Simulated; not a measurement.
# What other settings do to the phonons of LiBr(001) slab, 2 layers

Which inputs matter for the phonons of LiBr(001) slab, 2 layers, and which break the run?

Calculated with an electronic-structure code; DFT PBEsol, scalar-relativistic, plane waves, PAW; PAW set soft_1.

### 1. Set-up

The cell holds 4 atoms: 2 Br and 2 Li. Its edges and angles: a = 3.713 Å, b = 3.713 Å, c = 29.300 Å, α = 90.0°, β = 90.0°, γ = 90.0°. Vacuum lies along c.

### 2. Linear response at the zone centre

The cell comes from relaxations at this level that are not shown. The zone centre comes first: it holds the modes that light can see, as far as symmetry allows. The response to a homogeneous field gives the Born charges and the dielectric tensor.

Input file input.yaml:

```yaml
crystal:
  lattice:
    - [2.6254756881, 2.6254756881, 0.0]
    - [-2.6254756881, 2.6254756881, 0.0]
    - [0.0, 0.0, 29.300026]
  atoms:
    - { symbol: Br, position: [0.5, 0.5, 0.2184686586] }
    - { symbol: Br, position: [0.0, 0.0, 0.3190735265] }
    - { symbol: Li, position: [0.0, 0.0, 0.230854918] }
    - { symbol: Li, position: [0.5, 0.5, 0.3066872671] }
  periodic: [true, true, false]
kpoints:
  mp_grid: { grid: [8, 8, 1] }
hamiltonian:
  xc: pbesol
  pseudopotentials: { kind: paw, paw: { folder: soft_1 }, xc_functional: pbe }
scf:
  occupations: { method: fixed }
output:
  eigenvalues: true
phonons:
  method: dfpt
  dielectric: true
```

Started as:

```console
dft run input.yaml --threads 4 --pin off --max-ram 16384MiB --backend cpu --events-out ev --progress --plain --runs-dir out
```

Numbers of over 12 decimals in the logs are rounded to 6 here.

What it wrote:

```text
Warning: phonons.dielectric: true without phonons.rigid_motions: the static dielectric tensor ε⁰ will be withheld (ε∞, Z* and the rows of modes are given); for a crystal or a slab, whose only rigid motions are the translations, set phonons.rigid_motions: translations
Warning: crystal.symmetry: narrowed to the stabiliser of the run's FFT grids — unitary ops 16 → 8. A phonons.method: dfpt run fills in the rows of the dynamical matrix that it does not solve by its symmetry operations, which is exact only for operations that map its FFT grids onto themselves: filled in by any other, the frequencies could depend on the order in which like atoms are typed, or, by more than the grids' own error, on where the crystal sits among the grids' points. Excluded: 8 operations. The run can therefore solve more perturbations, solve them on more k-points, or both, and cost more. [rest of the remark cut]
Engine: dft, aarch64-unknown-linux-gnu
Pseudopotentials: kind: paw
Pseudopotential: Br, paw, valence charge 7, recommended cutoff 420 eV (normal), soft_1/Br.paw
Pseudopotential: Li, paw, valence charge 3, recommended cutoff 420 eV (normal), soft_1/Li.paw
Functional definition: PBEsol
  exchange = pbesol_x
  correlation = pbesol_c
Crystal: 4 atoms, lattice volume = 403.937 Å³
Basis set: ecut = 420 eV, 7865 PW (Γ), exchange–correlation on 50×50×400 points (8 copies of the dense FFT grid, shifted against one another)
Bands: 14, of which v1, the nominal top of the filled ones, is band 10 counted from 1 (9 counted from 0)
Symmetry: 16 space group operations
k-points: 21 of 64 (irreducible under 2 space group operations, time reversal used)
Non-local potential: Br, projectors of the file, l = 0: 2, l = 1: 2, l = 2: 2
Non-local potential: Li, projectors of the file, l = 0: 3, l = 1: 2, l = 2: 1
PAW form: soft (Blöchl's): semilocal exchange-correlation on the pseudo side does not see the compensation charge
PAW frozen core: Br, regenerated for the run's functional, and the local potential with it (the file was generated under x = pbe(κ = 0.804, μ = 0.219515), c = pbe(β = 0.066725))
PAW one-centre angular grid: Br, 110 points (default); XC on 64 Gauss nodes
PAW one-centre angular grid: Li, 110 points (default); XC on 64 Gauss nodes
Initial density: superposition of atomic densities (neutral atoms: chi_scale 0, normalization atom)
Initial wavefunctions: pseudopotential atomic-orbital guess
Functional: x = pbesol(κ = 0.804, μ = 0.123457), c = pbesol(β = 0.046)
SCF iter   1: F=—  HF=-5885.282600 eV  |F-HF|=—  |Δ(HF+E_count)|=         —  Δρ=8.16e-3  dr2=9.46e-1  ethr=3.10e-3  ⟨swp⟩=7.4  Hψ=1899  notcnv=0  defer=39
preconditioner: auto → none  [insulator: Δε(μ)=5.554 eV  Ē_g=11.784 eV  n_scr=14 (ndim 8)  ℏωp=7.4 eV  f_vac=0.728  ε∞_Penn≈1.4]
SCF iter   2: F=—  HF=-5885.008136 eV  |F-HF|=—  |Δ(HF+E_count)|=   2.74e-1  Δρ=3.74e-3  dr2=1.13e-1  ethr=3.10e-3  ⟨swp⟩=3.3  Hψ=705  notcnv=0  defer=42
SCF iter   3: F=—  HF=-5884.993922 eV  |F-HF|=—  |Δ(HF+E_count)|=   1.42e-2  Δρ=1.72e-3  dr2=1.79e-2  ethr=5.64e-4  ⟨swp⟩=3.5  Hψ=621  notcnv=0  defer=42
SCF iter   4: F=—  HF=-5884.997966 eV  |F-HF|=—  |Δ(HF+E_count)|=   4.04e-3  Δρ=6.93e-4  dr2=3.39e-3  ethr=8.95e-5  ⟨swp⟩=2.8  Hψ=488  notcnv=0  defer=42
SCF iter   5: F=—  HF=-5884.999393 eV  |F-HF|=—  |Δ(HF+E_count)|=   1.43e-3  Δρ=1.50e-4  dr2=1.46e-4  ethr=1.69e-5  ⟨swp⟩=3.9  Hψ=578  notcnv=0  defer=42
SCF iter   6: F=—  HF=-5884.999550 eV  |F-HF|=—  |Δ(HF+E_count)|=   1.57e-4  Δρ=2.07e-5  dr2=2.25e-6  ethr=7.29e-7  ⟨swp⟩=2.9  Hψ=685  notcnv=0  defer=42
SCF iter   7: F=—  HF=-5884.999427 eV  |F-HF|=—  |Δ(HF+E_count)|=   1.22e-4  Δρ=1.52e-6  dr2=1.13e-8  ethr=1.12e-8  ⟨swp⟩=3.1  Hψ=626  notcnv=0  defer=42
SCF iter   8: F=—  HF=-5884.999427 eV  |F-HF|=—  |Δ(HF+E_count)|=   2.66e-8  Δρ=2.13e-7  dr2=1.36e-10  ethr=5.65e-11  ⟨swp⟩=3.0  Hψ=572  notcnv=0  defer=42
SCF iter   9: F=-5884.999427 eV  HF=-5884.999427 eV  |F-HF|=2.73e-11  |Δ(HF+E_count)|=  6.61e-10  Δρ=4.54e-8  dr2=8.93e-12  ethr=1.00e-12  ⟨swp⟩=20.8  Hψ=3299  notcnv=0
SCF 1 converged in 9 iterations: F = -5884.999427 eV  dr2 = 8.93e-12
  greatest PAW one-centre occupation: 1.000 electrons in one spin orbital (limit 2), on the Li atom at site 3 (counted from 0), in its partial waves of l = 0
DFPT response loops at Γ: preconditioner auto → none (the input reference at scf.mixing.eps_inf says where Resta's filter doesn't serve); β = 0.50; Broyden in place of MSR1
── the response to a field inside a basis, on 8×8×1 k-points: an SCF that follows is theirs, and a resumed run solves both again ──
Bands: 11, of which v1, the nominal top of the filled ones, is band 10 counted from 1 (9 counted from 0)
k-points: 10 of 64 (irreducible under 8 space group operations)
Initial density: handed on by an earlier stage of this run
Initial wavefunctions: pseudopotential atomic-orbital guess (no wavefunctions were taken with the density)
Eigensolver: Dense (10 Hₖ)
SCF iter   1: F=—  HF=-5884.997478 eV  |F-HF|=—  |Δ(HF+E_count)|=         —  Δρ=2.65e-5  dr2=7.11e-7  ethr=1.00e-1
preconditioner: auto → none  [insulator: Δε(μ)=5.342 eV  Ē_g=10.492 eV  n_scr=14 (ndim 8)  ℏωp=7.4 eV  f_vac=0.756  ε∞_Penn≈1.5]
SCF iter   2: F=—  HF=-5884.997481 eV  |F-HF|=—  |Δ(HF+E_count)|=   2.46e-6  Δρ=1.32e-5  dr2=1.71e-7  ethr=3.55e-9
SCF iter   3: F=-5884.997481 eV  HF=-5884.997481 eV  |F-HF|=9.21e-10  |Δ(HF+E_count)|=   8.76e-7  Δρ=5.34e-7  dr2=2.12e-9  ethr=8.56e-10
SCF 1 converged in 3 iterations: F = -5884.997481 eV  dr2 = 2.12e-9
  greatest PAW one-centre occupation: 0.999 electrons in one spin orbital (limit 2), on the Li atom at site 3 (counted from 0), in its partial waves of l = 0
DFPT response loops at Γ: mixed as the last ones told, above
SCF converged after 9 iterations
Free energy (F): -5884.999427 eV
Harris-Foulkes:  -5884.999427 eV  (|F-HF|=2.73e-11)
Internal energy: -5884.999427 eV  (E = F + TS)
E sigma→0 (E₀):  -5884.999427 eV
Fermi energy:    -6.661727 eV
--- Per-component energies (eV) ---
  E_band       = -375.768822
  E_kinetic    = 297.469777
  E_local      = -15402.079857  (includes V_loc(G=0)·N_el)
  E_nonlocal   = 64.648527
  E_hartree    = 7475.355806
  E_xc         = -408.900188
  E_vxc        = -242.805934  (∫ρ·V_xc dr)
  E_paw        = -4583.103774  (= ΣΔE_a)
  E_vpaw       = -43.713447  (= ΣTr[D̂ρ^β])
  E_aug_tail   = 0.000511  (compensation charges beyond the density's cutoff)
  E_ewald      = 6671.425228
  E_core_change = 0.184542  (= ΣΔE_core)
  E_smearing   = -0.000000  (= −TS)
  E_closure    = -0.000000  (closes the sum)
  Σ components = -5884.999427   (vs F -5884.999427, Δ=0.00e0)
--- Band table (eV; the first three rows and the last of 21) ---
  k-point 0: bands = [... 6 lower, -7.4048, -7.3526, -6.8646, -6.8646, -1.6336 (-1.6336°), -0.7764 (-0.7769°), 0.1298, 0.1946]
  k-point 1: bands = [... 6 lower, -7.3326, -7.2590, -7.1976, -6.8234, -1.3108 (-1.3109°), -0.7131 (-0.7133°), 0.3116, 0.3340]
  k-point 2: bands = [... 6 lower, -7.9415, -7.1835, -7.1396, -6.7289, -0.7408 (-0.7409°), -0.6673 (-0.6673°), 0.6176, 0.6818]
  k-point 20: bands = [... 6 lower, -8.5970, -8.5970, -7.4716, -7.4716, -0.1392, -0.1392, 0.7498, 0.7498]
  ° read free of the cell's end (the report's vacuum.weakly_bound_levels)
--- Phonons (Γ-DFPT): 8 representative perturbations + reference, on 21 of 64 k-points (Σ response iterations 36) ---
  ASR residual: 2.063e-4 → 0.000e0 eV/Å²; symmetrization residual: 3.896e-6 eV/Å²
  The last average, over the group as it would stand without the narrowing to the FFT grids, took up to 8.296e-7 eV/Å² of the zone centre's force constants
  ASR residual per site (eV/Å²): 2.05e-4 2.06e-4 4.73e-5 5.05e-5
  Γ frequencies (cm⁻¹): 0.00 0.00 0.00 63.98 63.98 98.75 212.40 212.40 224.39 224.39 248.23 325.99
  ε∞ (high-frequency dielectric tensor):
        1.493104     0.000000     0.000000
        0.000000     1.493104     0.000000
        0.000000     0.000000     1.146895
  α∞ (the layer's polarisability for a field applied outside it; Å, Gaussian; ε∞ is over the cell's 29.300 Å):
        1.149731     0.000000     0.000000
        0.000000     1.149731     0.000000
        0.000000     0.000000     0.342503
  ε⁰ (static dielectric tensor): not given — the deck does not say what the cell's rigid motions are, and on a molecule in a box or a wire the rigid rotations would enter the sum over the modes at Γ. For a crystal or a slab, whose only rigid motions are the translations, set phonons.rigid_motions: translations.
  Born effective charges Z* (e; rows j = field, columns β = displacement):
    site 0:
        -1.24977   -0.00000    0.00000
         0.00000   -1.24977   -0.00000
        -0.00000    0.00000   -0.28511
    site 1:
        -1.24977    0.00000   -0.00000
        -0.00000   -1.24977    0.00000
        -0.00000    0.00000   -0.28511
    site 2:
         1.24977   -0.00000    0.00000
         0.00000    1.24977   -0.00000
         0.00000   -0.00000    0.28511
    site 3:
         1.24977    0.00000   -0.00000
         0.00000    1.24977   -0.00000
        -0.00000   -0.00000    0.28511
  Z* charge neutrality: 4.560e-3 e pre-enforcement
  solved inside a basis spanned on kpoints, on 8×8×1 k-points, its susceptibility summed on 12×12×1: ε∞ is read to err by 2.2e-3, Z* by 9.8e-3 e (field_mesh: kpoints solves on kpoints); Z* is corrected for what the basis lacks
  optical modes at Γ without the LO–TO term, one row a degenerate level:
      ω (cm⁻¹)  modes    IR ((D/Å)²/amu)
         63.98      2             0.0000
         98.75      1             0.0000
        212.40      2            22.5731
        224.39      2             0.0000
        248.23      1             0.0000
        325.99      1             0.5874
```

It took 54 s on 4 threads of Arm Neoverse V1, shared host; peak memory 1 GiB.

Numbers from this step:

```yaml
gap_on_the_k_mesh: 5.028 eV
sum_rule_residual_before_enforcement: 2.06e-4 eV/Å²
miss_of_the_charge_sum_rule: 0.004560 e
estimated_error_of_the_dielectric_tensor: 0.002219
estimated_error_of_the_born_charges: 0.009766 e
point_group: 4/mmm
area_per_atom: 3.447 Å²
highest_optical_mode_at_the_zone_centre_no_lo_to_term: 326.0 cm⁻¹
lowest_optical_zone_centre_mode: 63.98 cm⁻¹
largest_born_charge_third_of_the_trace: -0.9282 e
```

Without the LO-TO term. Patterns of degenerate modes are one choice out of their space. The modes at Γ (shares of kinetic energy by element, %):

| mode | frequency (cm⁻¹) | symmetry | Br % | Li % |
| --- | --- | --- | --- | --- |
| 1 | 0.0 | acoustic | 92 | 8 |
| 2 | 0.0 | acoustic | 92 | 8 |
| 3 | 0.0 | acoustic | 92 | 8 |
| 4 | 64.0 | Eg | 95 | 5 |
| 5 | 64.0 | Eg | 95 | 5 |
| 6 | 98.8 | A1g | 99 | 1 |
| 7 | 212.4 | Eu | 8 | 92 |
| 8 | 212.4 | Eu | 8 | 92 |
| 9 | 224.4 | Eg | 5 | 95 |
| 10 | 224.4 | Eg | 5 | 95 |
| 11 | 248.2 | A1g | 1 | 99 |
| 12 | 326.0 | A2u | 8 | 92 |

Displacements in mode 4 (64.0 cm⁻¹), the largest set to 1:
```
Br1 -0.21 -1.00  0.00
Br2  0.21  1.00  0.00
Li3 -0.16 -0.76  0.00
Li4  0.16  0.76  0.00
```

Displacements in mode 12 (326.0 cm⁻¹), the largest set to 1:
```
Br1  0.00  0.00 -0.09
Br2  0.00  0.00 -0.09
Li3  0.00  0.00  1.00
Li4  0.00  0.00  1.00
```

Before it was imposed, the acoustic sum rule was missed by 2.1e-4 eV/Å² and the charge sum rule by 0.0046 e. Small misses are needed for a sound result but don't prove that mesh and cutoff are converged. The lowest optical mode is real, 64.0 cm⁻¹.

### 3. Response at finite wavevector

Stability and thermal properties need the whole zone. Linear response on a 4×4×1 q mesh gives force constants as far as a supercell of that size would.

input.yaml: that of step 2 with these lines changed.

```diff
@@ -22,2 +22,7 @@
   method: dfpt
-  dielectric: true
+  dielectric: false
+  qmesh: [4, 4, 1]
+  temperatures: { t_max: 1000, t_step: 50 }
+  qpath:
+    path: [[0.0, 0.0, 0.0], [0.0, 0.5, 0.0], [0.5, 0.5, 0.0], [0.0, 0.0, 0.0]]
+    npoints: 10
```

What it wrote:

```text
[...]
Crystal: 4 atoms, lattice volume = 403.937 Å³
Basis set: ecut = 420 eV, 7865 PW (Γ), exchange–correlation on 50×50×400 points (8 copies of the dense FFT grid, shifted against one another)
Bands: 14, of which v1, the nominal top of the filled ones, is band 10 counted from 1 (9 counted from 0)
Symmetry: 16 space group operations
k-points: 15 of 64 (irreducible under 8 space group operations)
[...]
SCF iter   1: F=—  HF=-5885.282626 eV  |F-HF|=—  |Δ(HF+E_count)|=         —  Δρ=8.16e-3  dr2=9.46e-1  ethr=3.10e-3  ⟨swp⟩=7.3  Hψ=1359  notcnv=0  defer=29
[...]
SCF iter   9: F=-5884.999427 eV  HF=-5884.999427 eV  |F-HF|=1.18e-11  |Δ(HF+E_count)|=  7.84e-10  Δρ=3.55e-8  dr2=5.26e-12  ethr=1.00e-12  ⟨swp⟩=21.2  Hψ=2333  notcnv=0
SCF 1 converged in 9 iterations: F = -5884.999427 eV  dr2 = 5.26e-12
[...]
NSCF: frozen V_eff on 15 k-points
[...]
DFPT response loops at q = (0, 0, 0) (fractional): preconditioner auto → none (the input reference at scf.mixing.eps_inf says where Resta's filter doesn't serve); β = 0.50; Broyden in place of MSR1
[...]
SCF converged after 9 iterations
Free energy (F): -5884.999427 eV
[...]
Internal energy: -5884.999427 eV  (E = F + TS)
E sigma→0 (E₀):  -5884.999427 eV
Fermi energy:    -6.661728 eV
[...]
--- Band table (eV; the first three rows and the last of 15) ---
  k-point 0: bands = [... 6 lower, -7.4048, -7.3526, -6.8646, -6.8646, -1.6336 (-1.6336°), -0.7764 (-0.7769°), 0.1298, 0.1946]
  k-point 1: bands = [... 6 lower, -7.3326, -7.2590, -7.1976, -6.8234, -1.3108 (-1.3109°), -0.7131 (-0.7133°), 0.3116, 0.3340]
  k-point 2: bands = [... 6 lower, -7.9415, -7.1835, -7.1396, -6.7289, -0.7408 (-0.7409°), -0.6673 (-0.6673°), 0.6176, 0.6818]
  k-point 14: bands = [... 6 lower, -8.5970, -8.5970, -7.4716, -7.4716, -0.1393, -0.1393, 0.7498, 0.7498]
  ° read free of the cell's end (the report's vacuum.weakly_bound_levels)
--- Phonons (Γ-DFPT): 8 representative perturbations + reference (Σ response iterations 34) ---
  ASR residual: 1.492e-4 → 0.000e0 eV/Å²; symmetrization residual: 3.837e-6 eV/Å²
[...]
ASR residual per site (eV/Å²): 1.48e-4 1.49e-4 4.34e-5 4.62e-5
[...]
--- Phonons (arbitrary-q DFPT): 6 irreducible q on the 4×4×1 mesh ---
  q = [0.0000, 0.0000, 0.0000] (star 1, of the zone-centre solve; hermiticity 2.81e-6, symmetrization 2.44e-13, taken by the last average 3.39e-7): 0.00 0.00 0.00 63.98 63.98 98.75 212.40 212.40 224.39 224.39 248.23 325.99
  q = [0.0000, 0.2500, 0.0000] (star 4, 8 solved perturbations in 416 linear systems a pass and spin channel, the states on 64 of 64 k-point pairs; hermiticity 1.57e-6, symmetrization 4.34e-10, taken by the last average 1.39e-6): 31.21 41.75 68.25 77.98 98.47 104.29 216.98 220.12 225.41 241.11 342.98 351.77
[...]
q = [0.2500, 0.2500, 0.0000] (star 4, 12 solved perturbations on 36 of 64 k-point pairs; hermiticity 1.23e-6, symmetrization 2.89e-10, taken by the last average 1.00e-6): 39.61 69.98 80.11 96.83 103.90 106.90 219.25 220.09 232.62 236.40 308.82 312.12
[...]
sum rule: each row above includes the acoustic sum rule's correction from the zone centre's row sums; it moved no ω² by more than (1.35 cm⁻¹)²
  mesh force constants: q→R imaginary residual 1.43e-18; ASR residual 1.492e-4 → 0.000e0 eV/Å²; symmetrization residual 4.441e-16 eV/Å²
  interpolated dispersion: 31 rows × 12 modes
  density of states and harmonic sums: on the 20×20×1 q-mesh, interpolated from the force constants of a 4×4×1 supercell (no non-analytic term)
  largest difference from the sums on the solved wave vectors: F 6.17e-2 eV, S 7.72e-5 and C_V 1.55e-5 eV/K
  zero-point energy: 0.125282 eV/cell   skipped modes (ω ≤ 0): 3   left out of the sums: 6.25e-4 of the cell's modes: C_V's classical limit lies that fraction below 3 k_B per atom; for a crystal, a wire or a layer, F and S can be off by more, and a phonons.interpolated_qmesh denser along its periods is the remedy for the sampling
```

The job ended after 5.6 min (4 threads; peak memory 1.3 GiB).

Numbers from this step:

```
sum-rule residual before enforcement                       : 1.49e-4 eV/Å²
lowest frequency on the path                               : 0 cm⁻¹
highest frequency on the path or at a solved wavevector    : 375.4 cm⁻¹
mean frequency                                             : 168.5 cm⁻¹
lowest mode on the q mesh (acoustic modes at Γ apart)      : 31.21 cm⁻¹
zero-point energy per atom                                 : 31.32 meV
heat capacity at 300 K                                     : 23.26 J/(mol atoms K)
vibrational entropy at 300 K                               : 36.42 J/(mol atoms K)
edges of the widest gap between branches, on path and mesh : 125, 206.8 cm⁻¹
```

Frequencies (cm⁻¹) solved at each irreducible wavevector; negative means imaginary. Frequencies by wavevector, by row:

| q in reciprocal lattice units | star | mode 1 | mode 2 | mode 3 | mode 4 | mode 10 | mode 11 | mode 12 |
| --- | --- | --- | --- | --- | --- | --- | --- | --- |
| 0 0 0 | 1 | 0 | 0 | 0 | 64 | 224.4 | 248.2 | 326 |
| 0 0.25 0 | 4 | 31.2 | 41.8 | 68.2 | 78 | 241.1 | 343 | 351.8 |
| 0 -0.5 0 | 2 | 63.8 | 63.8 | 65.5 | 65.5 | 229.5 | 365.3 | 365.3 |
| 0.25 0.25 0 | 4 | 39.6 | 70 | 80.1 | 96.8 | 236.4 | 308.8 | 312.1 |
| 0.25 -0.5 0 | 4 | 62.2 | 62.2 | 91.9 | 91.9 | 229.2 | 298.6 | 298.6 |
| -0.5 -0.5 0 | 1 | 61.2 | 61.2 | 89 | 89 | 240.1 | 243.6 | 243.6 |

Symmetry leaves 6 wavevectors to solve. The lowest mode among them, the acoustic zeros apart, lies at q = (0, 0.25, 0) and is real, 31.2 cm⁻¹.

(Continued in part 2 of 2.)

[Logs are printed without paths, hosts, clocks, repeated set-up lines and the standing remarks that a program may print on its own settings, such as how far it seeks lower states.]

[Hosts, paths, dates, database ids (printed as entryN), source tags and the programs' standing remarks are cut or masked in the printed files.]
